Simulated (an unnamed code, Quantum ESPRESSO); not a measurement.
# Mode couplings of YTl in the Bh ordering in a second program, part 3 of 4

Each step names its level of theory.

So far, highest frequency, solved or plainly interpolated (cm⁻¹): step 4 (phonons and couplings with ph.x: cold smearing of 0.2 eV) 163. The relaxed cell has a = 3.593, c = 4.810 Å (conventional setting).

The structure was built from a prototype and need not be the compound's stable phase.

## (5) Coupling and resistivity: cold smearing of 0.2 eV

A first run on coarse meshes.

This step: DFT LDA, scalar-relativistic, plane waves, PAW (unnamed code).

The input, input.yaml:

```yaml
crystal:
  lattice:
    - [3.5930179904, 0.0, 0.0]
    - [-1.7965089952, 3.1116448559, 0.0]
    - [0.0, 0.0, 4.8104918812]
  atoms:
    - { symbol: Tl, position: [0.3333333333, 0.6666666667, 0.25] }
    - { symbol: "Y", position: [0.6666666667, 0.3333333333, 0.75] }
kpoints:
  mp_grid: { grid: [6, 6, 4] }
hamiltonian:
  xc: lda
scf:
  occupations: { method: cold, width: 0.2 }
output:
  eigenvalues: true
phonons:
  method: dfpt
  qmesh: [2, 2, 2]
  temperatures: { t_max: 1000, t_step: 50 }
  qpath:
    path:
      - [[0.0, 0.0, 0.0], [0.5, 0.0, 0.0], [0.33333333, 0.33333333, 0.0], [0.0, 0.0, 0.0], [0.0, 0.0, 0.5], [0.5, 0.0, 0.5], [0.33333333, 0.33333333, 0.5], [0.0, 0.0, 0.5]]
      - [[0.5, 0.0, 0.5], [0.5, 0.0, 0.0]]
      - [[0.33333333, 0.33333333, 0.5], [0.33333333, 0.33333333, 0.0]]
    npoints: 10
  electrical_resistivity:
    mesh: [8, 8, 8]
    temperatures: [20.0, 50.0, 77.0, 100.0, 150.0, 200.0, 300.0, 400.0, 600.0, 800.0]
  electron_occupations: "off"
```

Launch:

```
> dft run input.yaml --threads 4 --pin off --max-ram 8192MiB --backend cpu --events-out ev --progress --plain --runs-dir out
```

Log:

```text
[the first part of the log is left out]
  E_hartree    = 495.307689
  E_xc         = -401.535635
  E_vxc        = -342.973004  (∫ρ·V_xc dr)
  E_paw        = -12593.436598  (= ΣΔE_a)
  E_vpaw       = -333.184300  (= ΣTr[D̂ρ^β])
  E_aug_tail   = 0.000034  (compensation charges beyond the density's cutoff)
  E_ewald      = -1997.138860
  E_core_change = 0.188025  (= ΣΔE_core)
  E_smearing   = -0.013393  (= −TS)
  E_closure    = 0.000000  (closes the sum)
  Σ components = -14892.799742   (vs F -14892.799742, Δ=0.00e0)
--- Band table (eV; the first three rows and the last of 21) ---
  k-point 0: bands = ["-31.3538", "-11.4712", "-11.1823", "-11.1823", "-0.1618", "-0.0639", "-0.0639", "0.0803", "0.0803", "2.3998", "10.0402", "11.2086", "12.7738", "12.7738", "14.8510", "14.8510"]
  k-point 1: bands = ["-31.3533", "-11.4918", "-11.1824", "-11.1824", "-0.1396", "-0.0724", "-0.0724", "0.0842", "0.0842", "2.8281", "8.3289", "12.0176", "12.9500", "12.9500", "14.6757", "14.6757"]
  k-point 2: bands = ["-31.3529", "-11.5122", "-11.1824", "-11.1824", "-0.1177", "-0.0794", "-0.0794", "0.0866", "0.0866", "3.4186", "7.0476", "12.3349", "13.1918", "13.1918", "14.4278", "14.4278"]
  k-point 20: bands = ["-31.3041", "-11.4914", "-11.4910", "-11.4105", "-0.0936", "-0.0395", "0.0706", "0.0762", "0.1210", "5.8981", "9.4955", "10.4483", "11.2955", "11.8259", "14.1476", "15.8809"]
--- Phonons (Γ-DFPT): 4 representative perturbations + reference (Σ response iterations 16) ---
  ASR residual: 8.820e-5 → 0.000e0 eV/Å²; symmetrization residual: 1.051e-7 eV/Å²
  ASR residual per site (eV/Å²): 2.65e-5 8.82e-5
  Γ frequencies (cm⁻¹): 0.00 0.00 0.00 85.69 85.69 163.24
--- Phonons (arbitrary-q DFPT): 4 irreducible q on the 2×2×2 mesh ---
  q = [0.0000, 0.0000, 0.0000] (star 1, of the zone-centre solve; hermiticity 3.46e-8, symmetrization 1.20e-12): -0.00 -0.00 0.00 85.69 85.69 163.24
  q = [0.0000, 0.0000, -0.5000] (star 1, 4 solved perturbations in 120 linear systems a pass and spin channel, the states on 39 of 144 k-point pairs; hermiticity 3.51e-13, symmetrization 1.50e-13): 43.57 43.57 70.25 70.25 93.41 138.99
  q = [0.0000, -0.5000, 0.0000] (star 3, 6 solved perturbations on 39 of 144 k-point pairs; hermiticity 5.03e-8, symmetrization 2.51e-14): -11.10 55.56 77.69 111.82 137.21 156.92
  q = [0.0000, -0.5000, -0.5000] (star 3, 6 solved perturbations on 39 of 144 k-point pairs; hermiticity 1.07e-7, symmetrization 2.81e-14): -38.12 52.15 79.64 105.66 127.50 153.20
  sum rule: each row above includes the acoustic sum rule's correction from the zone centre's row sums; it moved no ω² by more than (0.52 cm⁻¹)²
  mesh force constants: q→R imaginary residual 7.21e-18; ASR residual 8.820e-5 → 0.000e0 eV/Å²; symmetrization residual 1.776e-15 eV/Å²
  interpolated dispersion: 93 rows × 6 modes
  density of states and harmonic sums: on the 20×20×14 q-mesh, interpolated from the force constants of a 2×2×2 supercell (no non-analytic term)
  largest difference from the sums on the solved wave vectors: F 2.75e-1 eV, S 3.47e-4 and C_V 7.31e-5 eV/K
  zero-point energy: 0.031592 eV/cell   skipped modes (ω ≤ 0): 108, of them read as no rigid motion or as one in doubt: 105 (2.775e-1 modes/cell left out, lowest -41.91 cm⁻¹)   left out of the sums: 4.63e-2 of the cell's modes: C_V's classical limit lies that fraction below 3 k_B per atom; for a crystal, a wire or a layer, F and S can be off by more, and a phonons.interpolated_qmesh denser along its periods is the remedy for the sampling
Error: electrical resistivity: the mode of lowest frequency at the wavevector [0.2500, 0.3750, -0.5000] is imaginary, -41.26 cm⁻¹ (written negative): the force constants describe an unstable lattice; relax the structure, enlarge phonons.supercell (under dfpt, kpoints.mp_grid), or, with a block electrical_resistivity or superconductivity, name a file of force constants under which the crystal is stable (phonons.electron_phonon_force_constants)
The harmonic force constants that this run solved are whole in <dir>
```

Wall time 18 s (4 threads of Arm Neoverse V2, shared host); peak memory 0.49 GiB.

The run ended with an error.

The program's message: “electrical resistivity: the mode of lowest frequency at the wavevector [0.2500, 0.3750, -0.5000] is imaginary, -41.26 cm⁻¹ (written negative): the force constants describe an unstable lattice; relax t …”

The run stops because a mode is imaginary on the scattering mesh, where no scattering rate is defined; denser k meshes, other smearings and, between solved wavevectors, finer q meshes show whether the instability is real.

## (6) Ground state with pw.x

ph.x needs a tightly converged ground state on the same k mesh; the cell is that of the step before.

This step: DFT LDA, scalar-relativistic, plane waves, GBRV ultrasoft pseudopotentials (Quantum ESPRESSO 7.5).

The input, pw.in:

```
 &control
    calculation='scf',
    prefix='x',
    outdir='./tmp',
    pseudo_dir='./pseudo',
    tprnfor=.true.,
    tstress=.true.,
 /
 &system
    ibrav=4,
    celldm(1)=6.78981996,
    celldm(3)=1.33884436,
    nat=2,
    ntyp=2,
    ecutwfc=45.0,
    ecutrho=360.0,
    occupations='smearing',
    smearing='mv',
    degauss=0.01469973,
    nbnd=22,
 /
 &electrons
    conv_thr=1.0d-11,
    mixing_beta=0.5,
 /
ATOMIC_SPECIES
 Tl    204.3800  Tl.upf
 Y      88.9058  Y.upf
ATOMIC_POSITIONS crystal
 Tl     0.333333333   0.666666667   0.250000000
 Y      0.666666667   0.333333333   0.750000000
K_POINTS automatic
 10 10 6 0 0 0
```

The mesh is denser.

Launch:

```
> OMP_NUM_THREADS=1 mpirun -n 4 pw.x -nk 4 -in pw.in > pw.x.log
```

Log:

```text
[banner, memory and clock lines left out]
Program PWSCF v.7.5

     G-vector sticks info

     bravais-lattice index     =            4
     lattice parameter (alat)  =       6.7898  a.u.
     unit-cell volume          =     362.9406 (a.u.)^3
     number of atoms/cell      =            2
     number of atomic types    =            2
     number of electrons       =        24.00
     number of Kohn-Sham states=           22
     kinetic-energy cutoff     =      45.0000  Ry
     charge density cutoff     =     360.0000  Ry
     scf convergence threshold =      1.0E-11
     mixing beta               =       0.5000
     number of iterations used =            8  plain     mixing
     Exchange-correlation=  SLA  PZ   NOGX NOGC
                           (   1   1   0   0   0   0   0)

     celldm(1)=   6.789820  celldm(2)=   0.000000  celldm(3)=   1.338844
     celldm(4)=   0.000000  celldm(5)=   0.000000  celldm(6)=   0.000000

     crystal axes: (cart. coord. in units of alat)
               a(1) = (   1.000000   0.000000   0.000000 )
               a(2) = (  -0.500000   0.866025   0.000000 )
               a(3) = (   0.000000   0.000000   1.338844 )

     reciprocal axes: (cart. coord. in units 2 pi/alat)
               b(1) = (  1.000000  0.577350 -0.000000 )
               b(2) = (  0.000000  1.154701  0.000000 )
               b(3) = (  0.000000 -0.000000  0.746913 )

     PseudoPot. # 1 for Tl read from file:
     ./pseudo/Tl.upf
     Pseudo is Ultrasoft + core correction, Zval = 13.0
     Using radial grid of  899 points,  6 beta functions with:
                l(1) =   0
                l(2) =   0
                l(3) =   1
                l(4) =   1
                l(5) =   2
                l(6) =   2
     Q(r) pseudized with  6 coefficients,  rinner =    1.100   1.100   1.100
                                                       1.100   1.100

     PseudoPot. # 2 for Y  read from file:
     ./pseudo/Y.upf
     Pseudo is Ultrasoft + core correction, Zval = 11.0
     Using radial grid of  885 points,  6 beta functions with:
                l(1) =   0
                l(2) =   0
                l(3) =   1
                l(4) =   1
                l(5) =   2
                l(6) =   2
     Q(r) pseudized with  8 coefficients,  rinner =    1.200   1.200   1.200
                                                       1.200   1.200

     atomic species   valence    mass     pseudopotential
     Tl               13.00   204.38000     Tl( 1.00)
     Y                11.00    88.90580     Y ( 1.00)

     12 Sym. Ops. (no inversion) found ( 6 have fractional translation)

   Cartesian axes

     site n.     atom                  positions (alat units)
         1        Tl     tau(   1) = (  -0.0000000   0.5773503   0.3347111  )
         2        Y      tau(   2) = (   0.5000000   0.2886751   1.0041333  )

     number of k points=    56  Marzari-Vanderbilt smearing, width (Ry)=  0.0147
                       cart. coord. in units 2pi/alat
        k(    1) = (   0.0000000   0.0000000   0.0000000), wk =   0.0033333
        k(    2) = (   0.0000000   0.0000000   0.1244855), wk =   0.0066667
        k(    3) = (   0.0000000   0.0000000   0.2489709), wk =   0.0066667
        k(    4) = (   0.0000000   0.0000000  -0.3734564), wk =   0.0033333
        k(    5) = (   0.0000000   0.1154701   0.0000000), wk =   0.0200000
        k(    6) = (   0.0000000   0.1154701   0.1244855), wk =   0.0400000
        k(    7) = (   0.0000000   0.1154701   0.2489709), wk =   0.0400000
        k(    8) = (   0.0000000   0.1154701  -0.3734564), wk =   0.0200000
        k(    9) = (   0.0000000   0.2309401   0.0000000), wk =   0.0200000
        k(   10) = (   0.0000000   0.2309401   0.1244855), wk =   0.0400000
        k(   11) = (   0.0000000   0.2309401   0.2489709), wk =   0.0400000
        k(   12) = (   0.0000000   0.2309401  -0.3734564), wk =   0.0200000
        k(   13) = (   0.0000000   0.3464102   0.0000000), wk =   0.0200000
        k(   14) = (   0.0000000   0.3464102   0.1244855), wk =   0.0400000
        k(   15) = (   0.0000000   0.3464102   0.2489709), wk =   0.0400000
        k(   16) = (   0.0000000   0.3464102  -0.3734564), wk =   0.0200000
[...]
k(   49) = (   0.2000000   0.5773503   0.0000000), wk =   0.0200000
        k(   50) = (   0.2000000   0.5773503   0.1244855), wk =   0.0400000
        k(   51) = (   0.2000000   0.5773503   0.2489709), wk =   0.0400000
        k(   52) = (   0.2000000   0.5773503  -0.3734564), wk =   0.0200000
        k(   53) = (   0.3000000   0.5196152   0.0000000), wk =   0.0200000
        k(   54) = (   0.3000000   0.5196152   0.1244855), wk =   0.0400000
        k(   55) = (   0.3000000   0.5196152   0.2489709), wk =   0.0400000
        k(   56) = (   0.3000000   0.5196152  -0.3734564), wk =   0.0200000

     Dense  grid:    41953 G-vectors     FFT dimensions: (  45,  45,  60)

     Smooth grid:    14793 G-vectors     FFT dimensions: (  30,  30,  40)

     Check: negative core charge=   -0.000002

     Initial potential from superposition of free atoms

     starting charge      23.9928, renormalised to      24.0000

     negative rho (up, down):  4.926E-02 0.000E+00
     Starting wfcs are   22 randomized atomic wfcs

     Self-consistent Calculation

     iteration #  1     ecut=    45.00 Ry     beta= 0.50
     Davidson diagonalization with overlap
     ethr =  1.00E-02,  avg # of iterations =  7.2

     Threshold (ethr) on eigenvalues was too large:
     Diagonalizing with lowered threshold

     Davidson diagonalization with overlap
     ethr =  1.54E-04,  avg # of iterations =  5.4

     negative rho (up, down):  4.979E-02 0.000E+00

     total energy              =    -237.72618076 Ry
     estimated scf accuracy    <       0.04028422 Ry

     iteration #  2     ecut=    45.00 Ry     beta= 0.50
     Davidson diagonalization with overlap
     ethr =  1.68E-04,  avg # of iterations =  2.0

     negative rho (up, down):  5.033E-02 0.000E+00

     total energy              =    -237.73183863 Ry
     estimated scf accuracy    <       0.00918077 Ry

     iteration #  3     ecut=    45.00 Ry     beta= 0.50
     Davidson diagonalization with overlap
     ethr =  3.83E-05,  avg # of iterations =  2.4

     negative rho (up, down):  5.087E-02 0.000E+00

     total energy              =    -237.73372783 Ry
     estimated scf accuracy    <       0.00161062 Ry

     iteration #  4     ecut=    45.00 Ry     beta= 0.50
     Davidson diagonalization with overlap
     ethr =  6.71E-06,  avg # of iterations =  3.1

[...]
iteration # 10     ecut=    45.00 Ry     beta= 0.50
     Davidson diagonalization with overlap
     ethr =  2.75E-13,  avg # of iterations =  2.8

     negative rho (up, down):  5.119E-02 0.000E+00

     End of self-consistent calculation

          k = 0.0000 0.0000 0.0000 (  1825 PWs)   bands (ev):

   -31.0614 -11.1746 -10.8886 -10.8886   0.1376   0.2397   0.2397   0.3801
     0.3801   2.6828  10.3305  11.4929  13.0664  13.0664  15.1538  15.1538
    17.4121  20.0649  20.0649  20.1437  24.0993  24.0994

          k = 0.0000 0.0000 0.1245 (  1867 PWs)   bands (ev):

   -31.0612 -11.1849 -10.8886 -10.8886   0.1488   0.2352   0.2352   0.3822
     0.3822   2.8837   9.3240  12.0485  13.1494  13.1494  15.0723  15.0723
    18.1528  19.9560  19.9560  20.2627  22.8774  24.0013

          k = 0.0000 0.0000 0.2490 (  1856 PWs)   bands (ev):

   -31.0608 -11.2053 -10.8887 -10.8887   0.1711   0.2275   0.2275   0.3853
     0.3853   3.3757   7.9700  12.4913  13.3535  13.3535  14.8665  14.8665
    19.4869  19.7160  19.7160  20.8053  21.7585  23.4294

          k = 0.0000 0.0000-0.3735 (  1844 PWs)   bands (ev):

   -31.0606 -11.2155 -10.8887 -10.8887   0.1820   0.2243   0.2243   0.3864
     0.3864   3.7013   7.3286  12.6310  13.4878  13.4878  14.7286  14.7286
    19.5931  19.5931  20.0761  20.3784  23.0861  23.3030

          k = 0.0000 0.1155 0.0000 (  1849 PWs)   bands (ev):

   -31.0573 -11.1687 -10.9334 -10.8986   0.1594   0.2327   0.2720   0.3640
     0.3735   2.8566  10.5292  11.3684  12.7377  13.2524  15.1106  15.4084
    16.9821  19.2575  19.4818  20.7324  23.7344  23.7535

          k = 0.0000 0.1155 0.1245 (  1857 PWs)   bands (ev):

   -31.0571 -11.1783 -10.9331 -10.8986   0.1693   0.2307   0.2676   0.3629
     0.3768   3.0482   9.4773  12.0239  12.8253  13.3298  14.9897  15.1595
    17.6048  19.4256  19.5666  20.7523  22.5489  23.9005

          k = 0.0000 0.1155 0.2490 (  1857 PWs)   bands (ev):

   -31.0567 -11.1974 -10.9326 -10.8988   0.1867   0.2295   0.2605   0.3606
     0.3818   3.5100   8.1728  12.5448  13.0500  13.5340  14.6649  14.7014
    18.3620  19.6916  20.1635  21.1557  21.4090  24.0592

          k = 0.0000 0.1155-0.3735 (  1858 PWs)   bands (ev):

   -31.0565 -11.2068 -10.9323 -10.8989   0.1932   0.2314   0.2575   0.3594
     0.3837   3.8078   7.5703  12.7248  13.2309  13.6892  14.3543  14.5053
    18.4929  19.7301  20.6251  20.6722  22.8983  23.6241

          k = 0.0000 0.2309 0.0000 (  1849 PWs)   bands (ev):

[...]
16.0118  18.4149  18.5463  21.7474  22.3933  23.8858

          k = 0.0000 0.2309 0.1245 (  1848 PWs)   bands (ev):

[...]
16.1503  18.7828  19.2555  21.3910  22.3110  24.0700

          k = 0.0000 0.2309 0.2490 (  1845 PWs)   bands (ev):

[...]
16.8618  19.5326  20.4814  21.0634  22.1014  23.7223

          k = 0.0000 0.2309-0.3735 (  1858 PWs)   bands (ev):

[...]
17.1612  19.9382  20.8165  21.3814  22.6631  22.7581

          k = 0.0000 0.3464 0.0000 (  1846 PWs)   bands (ev):

[...]
16.6369  17.4673  18.1845  21.6744  21.8433  23.9814

          k = 0.0000 0.3464 0.1245 (  1842 PWs)   bands (ev):

[...]
15.7735  18.0248  19.3639  20.7180  22.7971  23.2094

          k = 0.0000 0.3464 0.2490 (  1846 PWs)   bands (ev):

[...]
16.0096  19.2089  19.9282  21.0929  21.7998  23.9915

          k = 0.0000 0.3464-0.3735 (  1852 PWs)   bands (ev):

[...]
16.3730  19.9760  20.2226  20.3553  23.0045  23.1908

          k = 0.0000 0.4619 0.0000 (  1856 PWs)   bands (ev):

[...]
k = 0.0000 0.4619 0.1245 (  1854 PWs)   bands (ev):

[...]
k = 0.0000 0.4619 0.2490 (  1853 PWs)   bands (ev):

[...]
k = 0.0000 0.4619-0.3735 (  1838 PWs)   bands (ev):

[...]
k = 0.0000-0.5774 0.0000 (  1864 PWs)   bands (ev):

[...]
k = 0.0000-0.5774 0.1245 (  1860 PWs)   bands (ev):

[...]
k = 0.0000-0.5774 0.2490 (  1850 PWs)   bands (ev):

[...]
k = 0.0000-0.5774-0.3735 (  1844 PWs)   bands (ev):

[...]
k = 0.1000 0.1732 0.0000 (  1837 PWs)   bands (ev):

[...]
k = 0.1000 0.1732-0.3735 (  1866 PWs)   bands (ev):

[...]
k = 0.1000 0.2887-0.3735 (  1860 PWs)   bands (ev):

[...]
k = 0.1000 0.4041-0.3735 (  1850 PWs)   bands (ev):

[...]
k = 0.1000 0.5196-0.3735 (  1840 PWs)   bands (ev):

[...]
k = 0.2000 0.3464-0.3735 (  1842 PWs)   bands (ev):

[...]
k = 0.2000 0.4619 0.1245 (  1854 PWs)   bands (ev):

[...]
k = 0.2000 0.4619 0.2490 (  1847 PWs)   bands (ev):

[...]
k = 0.2000 0.4619-0.3735 (  1846 PWs)   bands (ev):

[...]
k = 0.2000 0.5774 0.0000 (  1856 PWs)   bands (ev):

[...]
k = 0.2000 0.5774 0.1245 (  1848 PWs)   bands (ev):

[...]
k = 0.2000 0.5774 0.2490 (  1855 PWs)   bands (ev):

[...]
k = 0.2000 0.5774-0.3735 (  1848 PWs)   bands (ev):

[...]
17.2525  17.5709  17.6496  19.7123  22.9140  23.0295

          k = 0.3000 0.5196 0.0000 (  1845 PWs)   bands (ev):

   -31.0127 -11.2401 -11.1528 -11.1055   0.1882   0.2891   0.3038   0.3712
     0.4448   6.3091   9.7177  10.7424  11.0526  13.1737  13.9731  14.2080
    16.4803  19.8124  19.8194  21.1149  21.7140  21.7831

          k = 0.3000 0.5196 0.1245 (  1849 PWs)   bands (ev):

   -31.0127 -11.2385 -11.1525 -11.1079   0.2027   0.2682   0.3107   0.3756
     0.4489   6.2566   9.8529  10.6583  11.0560  12.6065  14.4093  15.1015
    16.3042  18.3562  19.4297  20.3786  22.1767  23.0512

          k = 0.3000 0.5196 0.2490 (  1862 PWs)   bands (ev):

   -31.0126 -11.2356 -11.1518 -11.1128   0.2091   0.2605   0.3166   0.3838
     0.4551   6.1503   9.9114  10.7052  11.2322  12.1817  15.2265  15.4575
    16.4105  17.4364  18.2881  19.7382  22.9966  24.0267

          k = 0.3000 0.5196-0.3735 (  1848 PWs)   bands (ev):

   -31.0125 -11.2342 -11.1514 -11.1152   0.1976   0.2734   0.3189   0.3878
     0.4576   6.0970   9.8520  10.6674  11.6914  12.0572  14.4181  16.1946
    17.1723  17.2561  17.5178  19.3041  23.5237  24.5700

     the Fermi energy is    11.6739 ev

!    total energy              =    -237.73400971 Ry
     estimated scf accuracy    <          1.4E-12 Ry
     smearing contrib. (-TS)   =      -0.00094894 Ry
     internal energy E=F+TS    =    -237.73306078 Ry

     The total energy is F=E-TS. E is the sum of the following terms:
     one-electron contribution =     -34.09028197 Ry
     hartree contribution      =      32.43181471 Ry
     xc contribution           =     -89.28759460 Ry
     ewald contribution        =    -146.78699892 Ry

     convergence has been achieved in  10 iterations

     negative rho (up, down):  5.119E-02 0.000E+00

     Forces acting on atoms (cartesian axes, Ry/au):

     atom    1 type  1   force =     0.00000000    0.00000000    0.00000000
     atom    2 type  2   force =    -0.00000000   -0.00000000    0.00000000

     Total force =     0.000000     Total SCF correction =     0.000000

     Computing stress (Cartesian axis) and pressure

     negative rho (up, down):  5.119E-02 0.000E+00
          total   stress  (Ry/bohr**3)                   (kbar)     P=       -1.38
  -0.00001069  -0.00000000   0.00000000           -1.57       -0.00        0.00
   0.00000000  -0.00001069   0.00000000            0.00       -1.57        0.00
   0.00000000   0.00000000  -0.00000681            0.00        0.00       -1.00

     XML data file, charge density, pseudopotentials, collected wavefunctions
```

This step gave:

```
pressure : -0.138 GPa
```

With these potentials, mesh and smearing the cell is at -0.14 GPa.

(Continued in part 4 of 4.)

[Logs are printed without paths, hosts, clocks, repeated set-up lines and the standing remarks that a program may print on its own settings, such as how far it seeks lower states.]

[Hosts, paths, dates, database ids (printed as entryN), source tags and the programs' standing remarks are cut or masked in the printed files.]
